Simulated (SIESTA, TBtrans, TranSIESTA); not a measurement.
# Ag chain with one bond drawn out by 0.3 Å: electron transport, first of a series, part 4 of 5

Aim: the trend of the conductance over a series that starts from Ag chain with one bond drawn out by 0.3 Å. The current runs along the third cell vector; the first and last atoms are layers of the leads.

SIESTA 5.4.2, TranSIESTA 5.4.2 and TBtrans 5.4.2; PBEsol, numerical atomic orbitals (DZP), PseudoDojo norm-conserving files converted to PSML; Green functions with half-infinite leads (the session's first sound run).

So far, transmission at the Fermi level: step 4 (T(E) at 0 V, case stretch 0.3 Å) 0.978; step 6 (bias 0.5 V) 0.974; step 8 (another cell, case stretch 0.7 Å) 0.864; step 10 (another cell, case stretch 0.7 Å, bias 0.5 V) 0.856; step 11 (another cell, case stretch 1.2 Å) 0.597.

## 13. Transmission and current under bias, case stretch 1.2 Å, bias 0.5 V

This step: PBEsol, numerical atomic orbitals (DZP), PseudoDojo norm-conserving files converted to PSML; open system by non-equilibrium Green functions (TBtrans 5.4.2).

Input file TBT.fdf:

```
TS.Voltage 0.5 eV
%block TBT.k
  1 0 0 0.0
  0 1 0 0.0
  0 0 1 0.0
%endblock TBT.k
%block TBT.Contour.line
  from -2.0125 eV to 2.0125 eV
  delta 0.025 eV
  method mid-rule
%endblock TBT.Contour.line
TBT.T.Bulk true
TBT.DOS.Gf true
TBT.T.Eig 3
TBT.Elecs.Eta 0.0001 eV
TBT.DOS.A true
TBT.Current.Orb true
%include DEV.fdf
```

On the command line:

```bash
OMP_NUM_THREADS=1 mpirun -n 4 tbtrans TBT.fdf > s2.tbt0.5.out
```

Output:

```text
[set-up: chosen lines alone; mixer, timer, moment and ruler lines and repeats of a warning are left out throughout]
                           *  WELCOME TO TBtrans  *
reinit: Reading from file TBT.fdf
reinit: System Label: DEV
tbt: Number of transport k-points = 1
tbt: Electronic temperature (reference)             =  300.0000 K
tbt: Voltage                                        =    0.5000 Volts
tbt:           >> Electrodes <<
tbt: >> Left
tbt:   Chemical shift                               =    0.250000 eV
tbt:   Electronic temperature                       =  300.000000 K
[...]
tbt:   Chemical shift                               =   -0.250000 eV
tbt:   Electronic temperature                       =  300.000000 K
tbt:   Electrode self-energy imaginary Eta          =  0.1000E-03 eV
ts:              >> TBtrans contour <<
 Left principal cell is perfect!
 Right principal cell is perfect!
Region (4): [A]-device
  [ 4 -- 7 ]
  [ 1 -- 3 ]
  [ 4 -- 5 ]
  [ 8 -- 10 ]
  [ 6 -- 7 ]
Region (3): [TRI] device region
tbt: [memory] sum of electrode and sparse: 597.516 kB
tbt: Estimated file size of DEV.TBT.nc: 2.287 MB
[...]
Currents (ensure entire Fermi function window):
Left -> Right, V [V] / I [A]: 0.500000     V / 0.111643E-04 A
Left -> Right, V [V] / P [W]: 0.500000     V / -.269098E-05 W
```

Wall time 1.6 s (4 MPI ranks of Arm Neoverse V1, shared host); peak memory 0.2 GiB.

The current is 22.3 μA for both spins, so I/V is 0.576 G0. TBtrans prints one spin, half of that. By hand: Landauer's sum over the window from -0.25 to 0.25 eV: T at five even points is 0.512, 0.550, 0.581, 0.606, 0.625, Simpson's rule gives a mean of 0.577, and I ≈ 77.48 µS × 0.577 × 0.5 V = 22.3 μA, with sharp Fermi edges.

## 14. T(E) at 0 V, case stretch 1.8 Å

Changed here: stretch 1.8 Å. The self-consistent run for this step, of the same form as before, is left out; it ended after 21 cycles with 0.041 electron out of balance.

TBT.fdf, as its differences from that of step 13:

```diff
@@ -1,2 +1,2 @@
-TS.Voltage 0.5 eV
+TS.Voltage 0 eV
 %block TBT.k
```

On the command line:

```bash
OMP_NUM_THREADS=1 mpirun -n 4 tbtrans TBT.fdf > s3.tbt0.out
```

Output:

```text
[set-up: chosen lines alone; mixer, timer, moment and ruler lines and repeats of a warning are left out throughout]
                           *  WELCOME TO TBtrans  *
reinit: Reading from file TBT.fdf
reinit: System Label: DEV
tbt: Number of transport k-points = 1
tbt: Electronic temperature (reference)             =  300.0000 K
tbt: No applied bias
tbt:           >> Electrodes <<
tbt: >> Left
tbt:   Chemical shift                               =    0.000000 eV
tbt:   Electronic temperature                       =  300.000000 K
[...]
tbt:   Chemical shift                               =    0.000000 eV
tbt:   Electronic temperature                       =  300.000000 K
tbt:   Electrode self-energy imaginary Eta          =  0.1000E-03 eV
ts:              >> TBtrans contour <<
 Left principal cell is perfect!
 Right principal cell is perfect!
Region (4): [A]-device
  [ 4 -- 7 ]
  [ 1 -- 3 ]
  [ 4 -- 5 ]
  [ 8 -- 10 ]
  [ 6 -- 7 ]
Region (3): [TRI] device region
tbt: [memory] sum of electrode and sparse: 595.688 kB
tbt: Estimated file size of DEV.TBT.nc: 2.265 MB
[...]
Currents (ensure entire Fermi function window):
Left -> Right, V [V] / I [A]:  0.00000     V /  0.00000     A
Left -> Right, V [V] / P [W]:  0.00000     V /  0.00000     W
```

Elapsed: 1.5 s, on 4 MPI ranks; peak memory 0.2 GiB.

The conductance is 0.275 G0, 0.28 times that of the case stretch 0.3 Å. At the Fermi level one eigenchannel carries it, with T = 0.28. The thermopower is negative, since T(E) rises through the Fermi level.

## 15. The open system under bias, case stretch 1.8 Å, bias 0.5 V

This step: PBEsol, numerical atomic orbitals (DZP), PseudoDojo norm-conserving files converted to PSML; open system by non-equilibrium Green functions (TranSIESTA 5.4.2).

At this level the bias starts from its own zero-bias density: 0.5 V.

Input file DEV.fdf:

```
SystemLabel DEV
NumberOfAtoms 10
NumberOfSpecies 1
%block ChemicalSpeciesLabel
  1 47 Ag
%endblock ChemicalSpeciesLabel
LatticeConstant 1.0 Ang
%block LatticeVectors
  9.000000 0.000000 0.000000
  0.000000 9.000000 0.000000
  0.000000 0.000000 28.400000
%endblock LatticeVectors
AtomicCoordinatesFormat Ang
%block AtomicCoordinatesAndAtomicSpecies
  4.500000 4.500000 1.330000 1
  4.500000 4.500000 3.990000 1
  4.500000 4.500000 6.650000 1
  4.500000 4.500000 9.310000 1
  4.500000 4.500000 11.970000 1
  4.500000 4.500000 16.430000 1
  4.500000 4.500000 19.090000 1
  4.500000 4.500000 21.750000 1
  4.500000 4.500000 24.410000 1
  4.500000 4.500000 27.070000 1
%endblock AtomicCoordinatesAndAtomicSpecies
XC.Functional GGA
XC.Authors PBEsol
PAO.BasisSize DZP
PAO.EnergyShift 0.01 Ry
PAO.SplitNorm 0.15
Mesh.Cutoff 300 Ry
ElectronicTemperature 300 K
Spin non-polarized
MaxSCFIterations 120
SCF.MustConverge true
SCF.DM.Tolerance 0.002
SCF.H.Tolerance 0.03 eV
TS.SCF.DM.Tolerance 0.0001
TS.SCF.H.Tolerance 3.675e-04 Ry
SCF.Mixer.Method Pulay
SCF.Mixer.Weight 0.1
SCF.Mixer.History 4
WriteMullikenPop 1
%block kgrid.MonkhorstPack
  1 0 0 0.0
  0 1 0 0.0
  0 0 6 0.0
%endblock kgrid.MonkhorstPack
%block TS.Elecs
  Left
  Right
%endblock TS.Elecs
%block TS.Elec.Left
  HS ELEC.TSHS
  DM-init bulk
  chemical-potential Left
  semi-inf-direction -A3
  electrode-position 1
  bulk true
  Eta 0.0001 eV
  Out-of-core true
  tbt.Out-of-core false
%endblock TS.Elec.Left
%block TS.Elec.Right
  HS ELEC.TSHS
  DM-init bulk
  chemical-potential Right
  semi-inf-direction +A3
  electrode-position end -1
  bulk true
  Eta 0.0001 eV
  Out-of-core true
  tbt.Out-of-core false
%endblock TS.Elec.Right
%block TS.ChemPots
  Left
  Right
%endblock TS.ChemPots
%block TS.ChemPot.Left
  mu V/2
  contour.eq
    begin
      C-Left
      T-Left
    end
%endblock TS.ChemPot.Left
%block TS.Contour.C-Left
  part circle
  from -110.0 eV + V/2 to -10 kT + V/2
  points 40
  method g-legendre
%endblock TS.Contour.C-Left
%block TS.Contour.T-Left
  part tail
  from prev to inf
  points 10
  method g-fermi
%endblock TS.Contour.T-Left
%block TS.ChemPot.Right
  mu -V/2
  contour.eq
    begin
      C-Right
      T-Right
    end
%endblock TS.ChemPot.Right
%block TS.Contour.C-Right
  part circle
  from -110.0 eV - V/2 to -10 kT - V/2
  points 40
  method g-legendre
%endblock TS.Contour.C-Right
%block TS.Contour.T-Right
  part tail
  from prev to inf
  points 10
  method g-fermi
%endblock TS.Contour.T-Right
TS.Elecs.Neglect.Principal true
TS.Contours.Eq.Pole 2.5 eV
%block TS.Contours.nEq
  neq
%endblock TS.Contours.nEq
%block TS.Contour.nEq.neq
  part line
  from -|V|/2 - 5 kT to |V|/2 + 5 kT
  delta 0.02 eV
  method mid-rule
%endblock TS.Contour.nEq.neq
SaveElectrostaticPotential true
DM.UseSaveDM true
SolutionMethod transiesta
TS.Voltage 0.5 eV
TS.SCF.dQ.Converge false
TS.Contours.nEq.Eta 0.005 eV
```

On the command line:

```bash
OMP_NUM_THREADS=1 mpirun -n 4 siesta DEV.fdf > s3.scf0.5.out
```

Output:

```text
[...]
initatomlists: Number of atoms, orbitals, and projectors:     10   190   180
siesta: k-grid: Number of k-points = 4
ts: Voltage                                         =    0.5000 Volts
Attempting to read DM, EDM from TSDE file... Succeeded...
InitMesh: MESH = 96 x 96 x 300 = 2764800
[...]
iscf     Eharris(eV)        E_KS(eV)     FreeEng(eV)     dDmax    Ef(eV) dHmax(eV)
[...]
ts-scf:    7   -50463.374428   -50463.371842   -50463.371842  0.003696 -4.317791  0.003505
ts-q:    75.669    56.639     0.329    56.639     0.320 -0.422E-01
[...]
ts-q:    75.669    56.639     0.329    56.639     0.320 -0.422E-01
ts-scf:   10   -50463.370745   -50463.370703   -50463.370703  0.000017 -4.317791  0.000375
[...]
SCF Convergence by DM+H criterion
max |DM_out - DM_in|         :     0.0000171396
max |H_out - H_in|      (eV) :     0.0003751401
     Q(TS) - Q(dev)          :    -0.0422160107
SCF cycle converged after 10 iterations
Total charge                  [Q]  :    189.95778
Excess charge                [dQ]  : -4.22160E-02
siesta:         Total =  -42109.653087
siesta:         Fermi =      -4.317791
dhscf: Vacuum level (max, mean) =    0.299227   -0.081821 eV
Job completed
```

Elapsed: 9.9 s, on 4 MPI ranks; peak memory 0.97 GiB.

The open region is not held to a fixed charge; it ends 0.042 electron under neutrality, which can shift levels. Over a third of the bias falls in the electrode layers or within 2 Å of them; a longer scattering region was not tried.

## 16. Transmission and current under bias, case stretch 1.8 Å, bias 0.5 V

This step: PBEsol, numerical atomic orbitals (DZP), PseudoDojo norm-conserving files converted to PSML; open system by non-equilibrium Green functions (TBtrans 5.4.2).

TBT.fdf, as its differences from that of step 14:

```diff
@@ -1,2 +1,2 @@
-TS.Voltage 0 eV
+TS.Voltage 0.5 eV
 %block TBT.k
```

On the command line:

```bash
OMP_NUM_THREADS=1 mpirun -n 4 tbtrans TBT.fdf > s3.tbt0.5.out
```

Output:

```text
[set-up: chosen lines alone; mixer, timer, moment and ruler lines and repeats of a warning are left out throughout]
                           *  WELCOME TO TBtrans  *
reinit: Reading from file TBT.fdf
reinit: System Label: DEV
tbt: Number of transport k-points = 1
tbt: Electronic temperature (reference)             =  300.0000 K
tbt: Voltage                                        =    0.5000 Volts
tbt:           >> Electrodes <<
tbt: >> Left
tbt:   Chemical shift                               =    0.250000 eV
tbt:   Electronic temperature                       =  300.000000 K
[...]
tbt:   Chemical shift                               =   -0.250000 eV
tbt:   Electronic temperature                       =  300.000000 K
tbt:   Electrode self-energy imaginary Eta          =  0.1000E-03 eV
ts:              >> TBtrans contour <<
 Left principal cell is perfect!
 Right principal cell is perfect!
Region (4): [A]-device
  [ 4 -- 7 ]
  [ 1 -- 3 ]
  [ 4 -- 5 ]
  [ 8 -- 10 ]
  [ 6 -- 7 ]
Region (3): [TRI] device region
tbt: [memory] sum of electrode and sparse: 595.688 kB
tbt: Estimated file size of DEV.TBT.nc: 2.265 MB
[...]
Currents (ensure entire Fermi function window):
Left -> Right, V [V] / I [A]: 0.500000     V / 0.505170E-05 A
Left -> Right, V [V] / P [W]: 0.500000     V / -.120559E-05 W
```

Run time: 1.5 s. Hardware: 4 MPI ranks; peak memory 0.21 GiB.

The current is 10.1 μA for both spins, so I/V is 0.261 G0. TBtrans prints one spin, half of that. By hand: Landauer's sum over the window from -0.25 to 0.25 eV: T at five even points is 0.224, 0.246, 0.263, 0.278, 0.289, Simpson's rule gives a mean of 0.261, and I ≈ 77.48 µS × 0.261 × 0.5 V = 10.1 μA, with sharp Fermi edges.

## 17. T(E) at 0 V, case stretch 2.5 Å

Changed here: stretch 2.5 Å. The self-consistent run for this step, of the same form as before, is left out; it ended after 21 cycles with 0.047 electron out of balance.

TBT.fdf, as its differences from that of step 16:

```diff
@@ -1,2 +1,2 @@
-TS.Voltage 0.5 eV
+TS.Voltage 0 eV
 %block TBT.k
```

On the command line:

```bash
OMP_NUM_THREADS=1 mpirun -n 4 tbtrans TBT.fdf > s4.tbt0.out
```

Output:

```text
[set-up: chosen lines alone; mixer, timer, moment and ruler lines and repeats of a warning are left out throughout]
                           *  WELCOME TO TBtrans  *
reinit: Reading from file TBT.fdf
reinit: System Label: DEV
tbt: Number of transport k-points = 1
tbt: Electronic temperature (reference)             =  300.0000 K
tbt: No applied bias
tbt:           >> Electrodes <<
tbt: >> Left
tbt:   Chemical shift                               =    0.000000 eV
tbt:   Electronic temperature                       =  300.000000 K
[...]
tbt:   Chemical shift                               =    0.000000 eV
tbt:   Electronic temperature                       =  300.000000 K
tbt:   Electrode self-energy imaginary Eta          =  0.1000E-03 eV
ts:              >> TBtrans contour <<
 Left principal cell is perfect!
 Right principal cell is perfect!
Region (4): [A]-device
  [ 4 -- 7 ]
  [ 1 -- 3 ]
  [ 4 -- 5 ]
  [ 8 -- 10 ]
  [ 6 -- 7 ]
Region (4): [TRI] device region
tbt: [memory] sum of electrode and sparse: 576.695 kB
tbt: Estimated file size of DEV.TBT.nc: 2.034 MB
[...]
Currents (ensure entire Fermi function window):
Left -> Right, V [V] / I [A]:  0.00000     V /  0.00000     A
Left -> Right, V [V] / P [W]:  0.00000     V /  0.00000     W
```

Elapsed: 1.5 s, on 4 MPI ranks; peak memory 0.21 GiB.

The conductance is 0.0768 G0, 0.079 times that of the case stretch 0.3 Å. At the Fermi level one eigenchannel carries it, with T = 0.077. The thermopower is negative, since T(E) rises through the Fermi level. By hand: Mott's formula S = −(π²k²T/3e) d ln T/dE has the factor 7.33 µV/K × eV at 300 K; T(−0.05 eV) = 0.07622 and T(+0.05 eV) = 0.07740 give a slope of 0.153 per eV and S ≈ -1.12 µV/K, against -1.15 from the full integral.

## 18. The open system under bias, case stretch 2.5 Å, bias 0.5 V

This step: PBEsol, numerical atomic orbitals (DZP), PseudoDojo norm-conserving files converted to PSML; open system by non-equilibrium Green functions (TranSIESTA 5.4.2).

At this level the bias starts from its own zero-bias density: 0.5 V.

DEV.fdf, as its differences from that of step 15:

```diff
@@ -10,3 +10,3 @@
   0.000000 9.000000 0.000000
-  0.000000 0.000000 28.400000
+  0.000000 0.000000 29.100000
 %endblock LatticeVectors
@@ -19,7 +19,7 @@
   4.500000 4.500000 11.970000 1
-  4.500000 4.500000 16.430000 1
-  4.500000 4.500000 19.090000 1
-  4.500000 4.500000 21.750000 1
-  4.500000 4.500000 24.410000 1
-  4.500000 4.500000 27.070000 1
+  4.500000 4.500000 17.130000 1
+  4.500000 4.500000 19.790000 1
+  4.500000 4.500000 22.450000 1
+  4.500000 4.500000 25.110000 1
+  4.500000 4.500000 27.770000 1
 %endblock AtomicCoordinatesAndAtomicSpecies
```

On the command line:

```bash
OMP_NUM_THREADS=1 mpirun -n 4 siesta DEV.fdf > s4.scf0.5.out
```

Output:

```text
[...]
initatomlists: Number of atoms, orbitals, and projectors:     10   190   180
siesta: k-grid: Number of k-points = 4
ts: Voltage                                         =    0.5000 Volts
Attempting to read DM, EDM from TSDE file... Succeeded...
InitMesh: MESH = 96 x 96 x 320 = 2949120
[...]
iscf     Eharris(eV)        E_KS(eV)     FreeEng(eV)     dDmax    Ef(eV) dHmax(eV)
[...]
ts-scf:    8   -50463.344636   -50463.344763   -50463.344763  0.000173 -4.310867  0.002174
ts-q:    75.671    56.639     0.324    56.639     0.318 -0.470E-01
[...]
ts-q:    75.671    56.639     0.324    56.639     0.318 -0.470E-01
ts-scf:   11   -50463.344329   -50463.344316   -50463.344316  0.000024 -4.310867  0.000306
[...]
SCF Convergence by DM+H criterion
max |DM_out - DM_in|         :     0.0000244816
max |H_out - H_in|      (eV) :     0.0003059065
     Q(TS) - Q(dev)          :    -0.0469864695
SCF cycle converged after 11 iterations
Total charge                  [Q]  :    189.95301
Excess charge                [dQ]  : -4.69865E-02
siesta:         Total =  -42109.626700
siesta:         Fermi =      -4.310867
dhscf: Vacuum level (max, mean) =    0.299228   -0.115474 eV
Job completed
```

The job ended after 11 s (4 MPI ranks; peak memory 0.99 GiB).

The open region is not held to a fixed charge; it ends 0.047 electron under neutrality, which can shift levels.

## 19. Transmission and current under bias, case stretch 2.5 Å, bias 0.5 V

This step: PBEsol, numerical atomic orbitals (DZP), PseudoDojo norm-conserving files converted to PSML; open system by non-equilibrium Green functions (TBtrans 5.4.2).

TBT.fdf, as its differences from that of step 17:

```diff
@@ -1,2 +1,2 @@
-TS.Voltage 0 eV
+TS.Voltage 0.5 eV
 %block TBT.k
```

On the command line:

```bash
OMP_NUM_THREADS=1 mpirun -n 4 tbtrans TBT.fdf > s4.tbt0.5.out
```

Output:

```text
[set-up: chosen lines alone; mixer, timer, moment and ruler lines and repeats of a warning are left out throughout]
                           *  WELCOME TO TBtrans  *
reinit: Reading from file TBT.fdf
reinit: System Label: DEV
tbt: Number of transport k-points = 1
tbt: Electronic temperature (reference)             =  300.0000 K
tbt: Voltage                                        =    0.5000 Volts
tbt:           >> Electrodes <<
tbt: >> Left
tbt:   Chemical shift                               =    0.250000 eV
tbt:   Electronic temperature                       =  300.000000 K
[...]
tbt:   Chemical shift                               =   -0.250000 eV
tbt:   Electronic temperature                       =  300.000000 K
tbt:   Electrode self-energy imaginary Eta          =  0.1000E-03 eV
ts:              >> TBtrans contour <<
 Left principal cell is perfect!
 Right principal cell is perfect!
Region (4): [A]-device
  [ 4 -- 7 ]
  [ 1 -- 3 ]
  [ 4 -- 5 ]
  [ 8 -- 10 ]
  [ 6 -- 7 ]
Region (4): [TRI] device region
tbt: [memory] sum of electrode and sparse: 576.695 kB
tbt: Estimated file size of DEV.TBT.nc: 2.034 MB
[...]
Currents (ensure entire Fermi function window):
Left -> Right, V [V] / I [A]: 0.500000     V / 0.141554E-05 A
Left -> Right, V [V] / P [W]: 0.500000     V / -.342573E-06 W
```

Wall time 1.5 s (4 MPI ranks); peak memory 0.21 GiB.

The current is 2.83 μA for both spins, so I/V is 0.0731 G0. TBtrans prints one spin, half of that. By hand: Landauer's sum over the window from -0.25 to 0.25 eV: T at five even points is 0.0654, 0.0702, 0.0739, 0.0764, 0.0782, Simpson's rule gives a mean of 0.0731, and I ≈ 77.48 µS × 0.0731 × 0.5 V = 2.83 μA, with sharp Fermi edges.

## 20. Transmission at zero bias, box 9 × 9 × 29.8 Å, case stretch 3.2 Å

Changed here: stretch 3.2 Å. The self-consistent run for this step, of the same form as before, is left out; it ended after 21 cycles with 0.050 electron out of balance.

TBT.fdf, as its differences from that of step 19:

```diff
@@ -1,2 +1,2 @@
-TS.Voltage 0.5 eV
+TS.Voltage 0 eV
 %block TBT.k
```

On the command line:

```bash
OMP_NUM_THREADS=1 mpirun -n 4 tbtrans TBT.fdf > s5.tbt0.out
```

Output:

```text
[set-up: chosen lines alone; mixer, timer, moment and ruler lines and repeats of a warning are left out throughout]
                           *  WELCOME TO TBtrans  *
reinit: Reading from file TBT.fdf
reinit: System Label: DEV
tbt: Number of transport k-points = 1
tbt: Electronic temperature (reference)             =  300.0000 K
tbt: No applied bias
tbt:           >> Electrodes <<
tbt: >> Left
tbt:   Chemical shift                               =    0.000000 eV
tbt:   Electronic temperature                       =  300.000000 K
[...]
tbt:   Chemical shift                               =    0.000000 eV
tbt:   Electronic temperature                       =  300.000000 K
tbt:   Electrode self-energy imaginary Eta          =  0.1000E-03 eV
ts:              >> TBtrans contour <<
 Left principal cell is perfect!
 Right principal cell is perfect!
Region (4): [A]-device
  [ 4 -- 7 ]
  [ 1 -- 3 ]
  [ 4 -- 5 ]
  [ 8 -- 10 ]
  [ 6 -- 7 ]
Region (4): [TRI] device region
tbt: [memory] sum of electrode and sparse: 576.594 kB
tbt: Estimated file size of DEV.TBT.nc: 2.032 MB
[...]
Currents (ensure entire Fermi function window):
Left -> Right, V [V] / I [A]:  0.00000     V /  0.00000     A
Left -> Right, V [V] / P [W]:  0.00000     V /  0.00000     W
```

Wall time 1.5 s (4 MPI ranks); peak memory 0.22 GiB.

The conductance is 0.00995 G0, 0.010 times that of the case stretch 0.3 Å. At the Fermi level one eigenchannel carries it, with T = 0.0100.

(Continued in part 5 of 5.)

[Logs are printed without paths, hosts, clocks, repeated set-up lines and the standing remarks that a program may print on its own settings, such as how far it seeks lower states.]

[Hosts, paths, dates, database ids (printed as entryN), source tags and the programs' standing remarks are cut or masked in the printed files.]

[The hand estimate by Mott's formula is printed only where it lies within 25 % of the full integral.]
